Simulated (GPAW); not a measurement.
Computed results, one entry a study.

```cif
data_mgti4
_symmetry_space_group_name_H-M 'P 1'
_symmetry_Int_Tables_number 1
_cell_length_a 2.9500
_cell_length_b 2.9500
_cell_length_c 27.8221
_cell_angle_alpha 90.000
_cell_angle_beta 90.000
_cell_angle_gamma 60.000
_cell_volume 209.68
loop_
_atom_site_label
_atom_site_type_symbol
_atom_site_fract_x
_atom_site_fract_y
_atom_site_fract_z
_atom_site_occupancy
Ti1 Ti 0.66667 0.66667 0.32348 1
Ti2 Ti 0.00000 0.00000 0.40767 1
Ti3 Ti 0.66697 0.66605 0.49346 1
Ti4 Ti 0.00659 0.98682 0.57347 1
Mg5 Mg 0.49270 0.01459 0.66951 1
_calc_subject 'Work function of Mg/Ti(0001) at several levels'
_calc_method 'GPAW, PAW setups; slab in vacuum (and 2 further levels or steps)'
_calc_program 'GPAW 26.7.0'
_calc_settings_of_one_run 'mode pw, cutoff 400 eV, PBE, k mesh (12, 12), fermi-dirac smearing, smearing width 0.1 eV, nbands 200, dipole on, probe 6.8 Å'
_calc_cost '9 runs, 2.7 h in all on 1 thread of Arm Neoverse V2, shared host (the runs of this entry)'
_calc_notes 'The runs had no spin polarisation, so a magnetic state, which thin layers of d-metal atoms can have, wasn’t tested. The in-plane lattice was kept as typed, which isn’t the functional’s own and leaves some strain; spin-orbit coupling and temperature are left out.'
_calc_work_function_upper_and_lower_face '4.201 and 4.419 eV'
_calc_dipole_along_the_normal '0.00917 e Å'
```

[Logs are printed without paths, hosts, clocks, repeated set-up lines and the standing remarks that a program may print on its own settings, such as how far it seeks lower states.]

[Hosts, paths, dates, database ids (printed as entryN), source tags and the programs' standing remarks are cut or masked in the printed files.]
